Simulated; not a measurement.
# From contact to tunnelling in a linear Fe chain, part 2 of 5

Aim: how does the conductance of a linear Fe chain fall as one bond is opened?

DFT PBE, plane waves, PAW; relaxation of a chain's period (the session's first sound run).

So far. Step 2 (The relaxed wire): The cell's length comes to 2.266 Å with an absolute moment of 3.33 μB a cell.

**3. Bands of the perfect wire**

This step: DFT PBE, plane waves, PAW; channels and complex bands of a perfect chain.

At the relaxed period the Bloch states of the perfect chain are found at each energy: those that move forward count the open channels, and those that decay describe how a disturbance dies away inside the wire itself. An energy step of 0.035 eV is under the 0.039 eV that the program asks for its thermal average at 300 K.

The input, input.yaml:

```yaml
crystal:
  lattice:
    - [7.5, 0.0, 0.0]
    - [0.0, 7.5, 0.0]
    - [0.0, 0.0, 2.2659499345]
  atoms:
    - { symbol: Fe, position: [0.5, 0.5, 0.0], spin: 2.95 }
magnetization:
  spin_polarized: true
kpoints:
  mp_grid: { grid: [1, 1, 36] }
scf:
  occupations: { method: fermi_dirac, width: 0.05 }
hamiltonian:
  xc: pbe
output:
  transmission:
    e_range: [-2, 2]
    de: 0.035
    kmesh: [1, 1]
    reduced_basis: true
    leads: [[0, 0]]
```

Command:

```bash
$ dft run input.yaml --threads 4 --pin off --max-ram 8192MiB --backend cpu --events-out ev --progress --plain --runs-dir out
```

Numbers of over 12 decimals in the logs are rounded to 6 here.

Log:

```text
[...]
Crystal: 1 atoms, lattice volume = 127.460 Å³
Basis set: ecut = 420 eV, 2511 PW (Γ)
Bands: 14, of which v1, the nominal top of the filled ones, is band 8 counted from 1 (7 counted from 0)
Symmetry: 16 space group operations
[...]
k-points: 19 of 36
[...]
Starting moments: Σ|m| = 2.95 μB on 1 of 1 site
[...]
SCF iter   1: F=—  HF=-4476.503775 eV  |F-HF|=—  |Δ(HF+E_count)|=         —  Δρ=2.99e-2 (↑2.99e-2 ↓2.17e-2)  dr2=1.27e0  dr2_m=5.66e-1  M=3.400 μB ∫|m|=3.409 μB  β_m=0.30  ethr=3.10e-3  ⟨swp⟩=5.3  Hψ=3056  notcnv=0
[...]
SCF iter  10: F=-4477.273306 eV  HF=-4477.273306 eV  |F-HF|=2.06e-9  |Δ(HF+E_count)|=   4.22e-8  Δρ=2.83e-6 (↑2.24e-6 ↓2.83e-6)  dr2=2.77e-9  dr2_m=5.32e-9  M=3.309 μB ∫|m|=3.327 μB  ethr=3.86e-10  ⟨swp⟩=3.4  Hψ=2150  notcnv=0
SCF 1 converged in 10 iterations: F = -4477.273306 eV  dr2 = 2.77e-9
[...]
transmission: 6 of 36 steps passed
transmission: 9 of 36 steps passed
[...]
transmission: 36 of 36 steps passed
SCF converged after 10 iterations
Magnetization: 3.3090 μB (9.6545 up, 6.3455 down)
Absolute magnetization: 3.3266 μB (∫|ρ↑−ρ↓|, with the PAW one-centre terms)
[...]
Per-site moments (μB) at R_I (Å): [(2.956893, 0.934704)]
Free energy (F): -4477.273306 eV
[...]
Internal energy: -4477.255102 eV  (E = F + TS)
E sigma→0 (E₀):  -4477.264204 eV
Entropy (-TS):   -0.018204 eV (-18.204 meV/atom)
Fermi energy:    -1.861092 eV
[...]
--- Band table (eV; the first three rows and the last of 38) ---
  k-point 0 ↑: bands = [... 4 lower, -6.6117, -5.1165, -4.8581, -4.4702, -2.8562, -2.8562, -0.4897, -0.4897, ... 2 higher]
  k-point 1 ↑: bands = [... 4 lower, -6.5802, -5.1125, -4.8539, -4.4564, -2.8922, -2.8922, -0.4456, -0.4456, ... 2 higher]
  k-point 2 ↑: bands = [... 4 lower, -6.4861, -5.1006, -4.8416, -4.4148, -2.9935, -2.9935, -0.3198, -0.3198, ... 2 higher]
  k-point 18 ↓: bands = [... 4 lower, -3.0995, -3.0995, -1.2018, -0.7905, -0.0494, 1.8934, 6.0364, 7.5450, ... 2 higher]
--- Transmission ---
  basis      : 497 plane waves across, 3 finite elements along
  points     : 1, standing for a mesh of 1 x 1
  filling    : by the input's occupations and mesh, since the crystals that have channels conduct as metals do. If one of these is a semiconductor, that mesh has misplaced its level
  energies   : 115 from -2.000000 to 1.990000 eV about the Fermi level, 0.035000 eV apart; the leads are filled to 0.000000 eV, and channels, transmission and decay are at -0.005000 eV
  crystal 0  : Fe1, at the sites [0, 0], period 2.2659 Å: whole cells are its period
    offset         : up to 0.0000 Å between an atom of the period and one for which it stands
    filled         : 13.3 meV over the level at which it is neutral
    channels       : 1.000000e0 up, 5.000000e0 down
    conductance    : 4.1311e14 S/m² at 300 K; may be off by some 0.0 % by where its bands' edges are placed, 0.0 % from the distance to neutral
```

It took 15 s on 4 threads of Arm Neoverse V2, shared host; peak memory 0.45 GiB.

This step gave:

```
energy at zero smearing                                   : -4477.2642 eV
total moment                                              : 3.309 μB
absolute moment                                           : 3.327 μB
channels at the energy nearest the Fermi level, spin up   : 1
channels at the energy nearest the Fermi level, spin down : 5
conductance of the lead as this run defines it            : 2.999 G₀
band gap                                                  : 0 eV
```

Open channels of the lead against energy, zero at the Fermi level:

```tsv
energy (eV)	spin up	spin down
-2.00	4	1
-1.90	4	1
-1.79	4	1
-1.69	4	1
-1.58	4	1
-1.48	4	1
-1.37	4	1
-1.23	4	3
-1.12	4	3
-1.02	3	3
-0.92	1	3
-0.81	1	3
-0.70	1	3
-0.60	1	4
-0.49	1	4
-0.39	1	4
-0.28	1	4
-0.18	1	4
-0.07	1	5
-0.01	1	5
0.07	1	5
0.17	1	5
0.28	1	6
0.38	1	6
0.48	1	6
0.59	1	6
0.69	1	5
0.80	1	5
0.91	1	5
1.01	1	5
1.11	1	4
1.22	1	4
1.36	1	4
1.47	3	4
1.57	3	4
1.68	3	4
1.78	3	4
1.89	3	1
1.99	3	3
```

Spin up; the slowest values at each energy, most degenerate partners merged, listed up to 1.5 1/Å. Table of Im kz of the slowest decaying states by energy, zero at the Fermi level:

```tsv
energy (eV)	decay 1 (Å⁻¹)	decay 2 (Å⁻¹)	decay 3 (Å⁻¹)	decay 4 (Å⁻¹)
-2.000	0.704	0.864	1.20	1.23
-1.790	0.822	0.949	1.18	1.21
-1.615	0.899	1.01	1.16	1.19
-1.405	0.976	1.07	1.15	1.16
-1.195	1.04	1.12	1.13	1.14
-0.985	0.0407	0.207	1.10	1.11
-0.810	0.165	0.313	1.09	1.09
-0.600	0.228	0.401	1.06	1.08
-0.390	0.264	0.470	1.03	1.06
-0.215	0.283	0.517	1.01	1.05
-0.005	0.295	0.567	0.982	1.03
0.205	0.296	0.609	0.952	1.02
0.415	0.289	0.647	0.921	1.00
0.590	0.274	0.676	0.894	0.994
0.800	0.247	0.707	0.861	0.982
1.010	0.206	0.735	0.826	0.970
1.185	0.153	0.757	0.796	0.961
1.395	0.759	0.781	0.940	0.950
1.605	0.720	0.804	0.908	0.939
1.815	0.678	0.824	0.875	0.928
```

Spin down; the slowest values at each energy, most degenerate partners merged, listed up to 1.5 1/Å. Table of Im kz of the slowest decaying states by energy, zero at the Fermi level:

```tsv
energy (eV)	decay 1 (Å⁻¹)	decay 2 (Å⁻¹)	decay 3 (Å⁻¹)	decay 4 (Å⁻¹)
-2.0000	0.552	0.668	1.06	1.15
-1.7550	0.458	0.607	1.01	1.11
-1.5100	0.335	0.537	0.949	1.05
-1.2650	0.105	0.454	0.880	0.997
-0.9850	0.331	0.783	0.921	1.08
-0.7400	0.147	0.677	0.843	1.05
-0.4950	0.532	0.749	1.02	1.09
-0.2500	0.285	0.630	0.988	1.06
-0.0050	0.460	0.957	1.03	1.21
0.2400	0.927	0.993	1.17	1.36
0.4850	0.896	0.957	1.14	1.33
0.7650	0.309	0.862	0.915	1.10
1.0100	0.540	0.833	0.877	1.06
1.2550	0.398	0.678	0.805	0.836
1.5000	0.583	0.780	0.781	0.794
1.7450	0.706	0.749	0.758	0.862
```

By hand: the program gives 4.1311 × 10^14 S/m² over the cell's cross-section of 56.25 Å² = 5.625 × 10^-19 m², so one cell conducts 2.324 × 10^-4 S. Divided by G0 = 2e²/h = 7.748 × 10^-5 S this is 3.00 G0, a resistance of 4.30 kΩ.

At the computed energy nearest the Fermi level there are 1 spin-up and 5 spin-down channels, and the thermal average gives 3.00 G₀.

**4. Transmission, stretch of the bond -0.2 Å, k-mesh 1×1×5**

This step: DFT PBE, plane waves, PAW; transmission of a junction in a chain.

System of this step: linear Fe chain. The cell holds 12 atoms: 12 Fe. Its edges and angles: a = 7.500 Å, b = 7.500 Å, c = 26.991 Å, α = 90.0°, β = 90.0°, γ = 90.0°. Vacuum lies along a and b. The structure's axis is c.

The cell is now read as a scatterer between two semi-infinite leads, named by two sites one period apart. The scattering states in its self-consistent potential are matched to the leads' states at each energy. One point across is taken, as for a wire in vacuum.

The input, input.yaml:

```yaml
crystal:
  lattice:
    - [7.5, 0.0, 0.0]
    - [0.0, 7.5, 0.0]
    - [0.0, 0.0, 26.9913992144]
  atoms:
    - { symbol: Fe, position: [0.5, 0.5, 0.0], spin: 2.95 }
    - { symbol: Fe, position: [0.5, 0.5, 0.083950814], spin: 2.95 }
    - { symbol: Fe, position: [0.5, 0.5, 0.167901628], spin: 2.95 }
    - { symbol: Fe, position: [0.5, 0.5, 0.251852442], spin: 2.95 }
    - { symbol: Fe, position: [0.5, 0.5, 0.335803256], spin: 2.95 }
    - { symbol: Fe, position: [0.5, 0.5, 0.41975407], spin: 2.95 }
    - { symbol: Fe, position: [0.5, 0.5, 0.496295116], spin: 2.95 }
    - { symbol: Fe, position: [0.5, 0.5, 0.58024593], spin: 2.95 }
    - { symbol: Fe, position: [0.5, 0.5, 0.664196744], spin: 2.95 }
    - { symbol: Fe, position: [0.5, 0.5, 0.748147558], spin: 2.95 }
    - { symbol: Fe, position: [0.5, 0.5, 0.832098372], spin: 2.95 }
    - { symbol: Fe, position: [0.5, 0.5, 0.916049186], spin: 2.95 }
magnetization:
  spin_polarized: true
kpoints:
  mp_grid: { grid: [1, 1, 5] }
scf:
  occupations: { method: fermi_dirac, width: 0.05 }
hamiltonian:
  xc: pbe
output:
  transmission:
    e_range: [-2, 2]
    de: 0.035
    kmesh: [1, 1]
    reduced_basis: true
    leads: [[11, 0]]
  dos: { projected: true, e_range: [-4, 3] }
  write_potential: true
  write_density: true
  volumetric_format: npy
```

Log:

```text
[...]
Crystal: 12 atoms, lattice volume = 1518.266 Å³
Basis set: ecut = 420 eV, 29651 PW (Γ)
Bands: 137, of which v1, the nominal top of the filled ones, is band 96 counted from 1 (95 counted from 0)
Symmetry: 16 space group operations
[...]
k-points: 3 of 5
[...]
Starting moments: Σ|m| = 35.4 μB on 12 of 12 sites
[...]
SCF iter   1: F=—  HF=-53716.516457 eV  |F-HF|=—  |Δ(HF+E_count)|=         —  Δρ=3.17e-2 (↑3.17e-2 ↓2.19e-2)  dr2=1.80e1  dr2_m=7.00e0  M=41.139 μB ∫|m|=41.243 μB  β_m=0.30  ethr=3.10e-3  ⟨swp⟩=7.0  Hψ=3022  notcnv=0  defer=37
[...]
SCF iter  15: F=-53727.170994 eV  HF=-53727.170994 eV  |F-HF|=4.42e-8  |Δ(HF+E_count)|=   2.03e-8  Δρ=1.50e-6 (↑4.44e-7 ↓1.50e-6)  dr2=5.38e-8  dr2_m=6.97e-9  M=39.666 μB ∫|m|=39.893 μB  ethr=2.04e-11  ⟨swp⟩=13.3  Hψ=3846  notcnv=0
SCF 1 converged in 15 iterations: F = -53727.170994 eV  dr2 = 5.38e-8
[...]
transmission: 68 of 408 steps passed
transmission: 102 of 408 steps passed
[...]
transmission: 408 of 408 steps passed
Symmetry: 8 space group operations
[...]
Starting moments: Σ|m| = 35.4 μB on 12 of 12 sites; this step starts from the density that it was given
[...]
SCF iter   4: F=—  HF=-53727.171050 eV  |F-HF|=—  |Δ(HF+E_count)|=   1.27e-3  Δρ=2.62e-4 (↑2.39e-5 ↓2.62e-4)  dr2=2.76e-3  dr2_m=2.02e-4  M=39.666 μB ∫|m|=39.892 μB  ethr=5.21e-7  ⟨swp⟩=1.0  Hψ=1676  notcnv=0
an SCF along what the orbitals of the run's state read of its open shells (or to have them read: on a GPU, or by another smearing), with 8 of the crystal's symmetry operations given up, reached no lower state that the run goes on to. This is no proof of a minimum
WARN: The output density's exchange-correlation potential varies sharply where the density is thin. Do not read a vacuum level from v_tot or v_xc, or from such a field of the output density. On a cell that repeats whose density bears no net charge and no dipole along the vacuum's axis use v_es (v_loc + v_h of the components); under efield.dipole_correction with no amplitude use v_es + v_field, which holds any externa [...]
SCF converged after 15 iterations
Magnetization: 39.6656 μB (115.8328 up, 76.1672 down)
Absolute magnetization: 39.8926 μB (∫|ρ↑−ρ↓|, with the PAW one-centre terms)
[...]
Per-site moments (μB) at R_I (Å): [(2.962192, 0.934704), (2.969420, 0.934704), (2.956302, 0.934704), (2.973966, 0.934704), (2.963681, 0.934704), (2.781293, 0.852204), (2.781293, 0.852204), (2.963681, 0.934704), (2.973966, 0.934704), (2.956302, 0.934704), (2.969420, 0.934704), (2.962192, 0.934704)]
Free energy (F): -53727.170994 eV
[...]
Internal energy: -53726.966271 eV  (E = F + TS)
E sigma→0 (E₀):  -53727.068633 eV
Entropy (-TS):   -0.204723 eV (-17.060 meV/atom)
Fermi energy:    -1.875828 eV
[...]
--- Band table (eV; the first three rows and the last of 6) ---
  k-point 0 ↑: bands = [... 92 lower, -4.3484, -4.3395, -4.3395, -4.1532, -3.9725, -3.9696, -3.7804, -3.7804, ... 37 higher]
  k-point 1 ↑: bands = [... 92 lower, -4.2489, -4.2489, -4.2419, -4.1532, -4.0700, -3.8727, -3.8727, -3.8602, ... 37 higher]
  k-point 2 ↑: bands = [... 92 lower, -4.1602, -4.1532, -4.1282, -4.1282, -4.0643, -3.9969, -3.9969, -3.8714, ... 37 higher]
  k-point 2 ↓: bands = [... 92 lower, -1.3121, -1.2906, -1.2226, -1.1424, -1.1253, -1.1147, -1.1147, -1.1130, ... 37 higher]
--- Transmission ---
  basis      : 497 plane waves across, 34 finite elements along
  points     : 1, standing for a mesh of 1 x 1
[...]
crystal 0  : Fe1, at the sites [11, 0], period 2.2659 Å, over 27.19 Å; its Hamiltonian steps by up to 11.0 meV
[...]
filled         : 0.2 meV over the level at which it is neutral
    channels       : 1.000000e0 up, 5.000000e0 down
[...]
junction   : crystal 0 to crystal 0, -0.43 to 24.29 Å
    transmission   : 9.990249e-1 up, 4.069919e0 down
    error estimate : 3.754824e-5 up, 1.898685e-3 down from the reduction of the transverse basis, at the most 1.083356e-2 at -1.965000 eV
    conductance    : 3.4655e14 S/m² at 300 K (3.4654e14 on every other energy)
    error estimate : 0.0 % from the energy spacing and 0.0 % from band edges of the leads and from resonances (wavevectors taken as independent; lower de), 0.0 % from the reduction of the transverse basis, 0.6 % from the steps of its leads' Hamiltonians or their offsets (lay more layers), 0.0 % from the distance to neutral
    resistance     : 1.3801e-5 Ω µm² beyond half of each lead's own
```

Elapsed: 3.3 min, on 4 threads; peak memory 4.4 GiB; 13 min of CPU time.

This step gave:

```yaml
energy_at_zero_smearing: -53727.0686 eV
total_moment: 39.67 μB
absolute_moment: 39.89 μB
transmission_at_the_energy_nearest_the_fermi_level_spin_up: 0.9990
transmission_at_the_energy_nearest_the_fermi_level_spin_down: 4.070
step_of_the_lead_s_hamiltonian: 11 meV
conductance_of_the_lead_as_this_run_defines_it: 2.998 G₀
conductance_of_the_junction: 2.516 G₀
```

Transmission against energy, zero at the Fermi level:

```tsv
energy (eV)	spin up	spin down
-2.000	3.58	0.989
-1.895	3.40	0.989
-1.790	3.24	0.989
-1.685	3.14	0.989
-1.615	3.10	0.989
-1.510	3.06	0.990
-1.405	2.99	0.991
-1.300	2.82	0.992
-1.195	2.43	1.49
-1.090	1.80	2.15
-0.985	0.987	2.44
-0.915	0.989	2.56
-0.810	0.999	2.69
-0.705	0.998	2.78
-0.600	0.998	3.26
-0.495	0.998	3.38
-0.390	0.998	3.43
-0.285	0.998	3.41
-0.215	0.998	3.35
-0.110	0.999	4.10
-0.005	0.999	4.07
0.100	0.999	3.83
0.205	0.999	3.71
0.310	1.000	5.09
0.415	1.000	5.20
0.485	1.000	5.04
0.590	0.999	4.99
0.695	0.999	4.40
0.800	0.999	4.29
0.905	0.999	4.17
1.010	0.998	3.89
1.115	0.998	3.59
1.185	0.998	3.57
1.290	0.997	3.54
1.395	2.97	3.52
1.500	2.97	3.49
1.605	2.97	3.41
1.710	2.97	3.18
1.815	2.98	2.45
1.885	2.98	0.979
```

Open channels of the lead against energy, zero at the Fermi level:

(Unchanged from step 3.)

Projected DOS an atom over height of the atomic layer and energy from the Fermi level. Layers: Fe Fe Fe Fe Fe Fe Fe Fe Fe Fe Fe Fe (hydrogen named only where alone); broadened by a Gaussian of 0.15 eV, since few k-points sample the long cell.

Ten even steps from '0' (0.17 states/eV) to '9' (3.99 states/eV), each cell a mean:
```
211112211112
333323323333
444544445444
656665566656
666674476666
555554455555
444443344444
333332233333
333334433333
434457754434
666535535666
445435534544
222322223222
222231132222
232233332232
555556655555
888878878888
999996699999
888895598888
555554455555
111113311111
000000000000
```
Columns: height of the atomic layer (Å) from 0 to 24.7; rows upwards: energy from the Fermi level (eV) from -3.98 to 1.47.

Site moment by atom:

```tsv
atom	site moment (μB)
Fe1	2.96
Fe2	2.97
Fe3	2.96
Fe4	2.97
Fe5	2.96
Fe6	2.78
Fe7	2.78
Fe8	2.96
Fe9	2.97
Fe10	2.96
Fe11	2.97
Fe12	2.96
```

By hand: the program gives 3.4655 × 10^14 S/m² over the cell's cross-section of 56.25 Å² = 5.625 × 10^-19 m², so one cell conducts 1.949 × 10^-4 S. Divided by G0 = 2e²/h = 7.748 × 10^-5 S this is 2.52 G0, a resistance of 5.13 kΩ.

The conductance is 2.52 G₀, with 1 spin-up and 5 spin-down channels open in the lead. The lead's Hamiltonian steps by 11.0 meV, which the program lets pass, though it counts in the error estimate.

[end of part 2 of 5]

[Logs are printed without paths, hosts, clocks, repeated set-up lines and the standing remarks that a program may print on its own settings, such as how far it seeks lower states.]

[Hosts, paths, dates, database ids (printed as entryN), source tags and the programs' standing remarks are cut or masked in the printed files.]
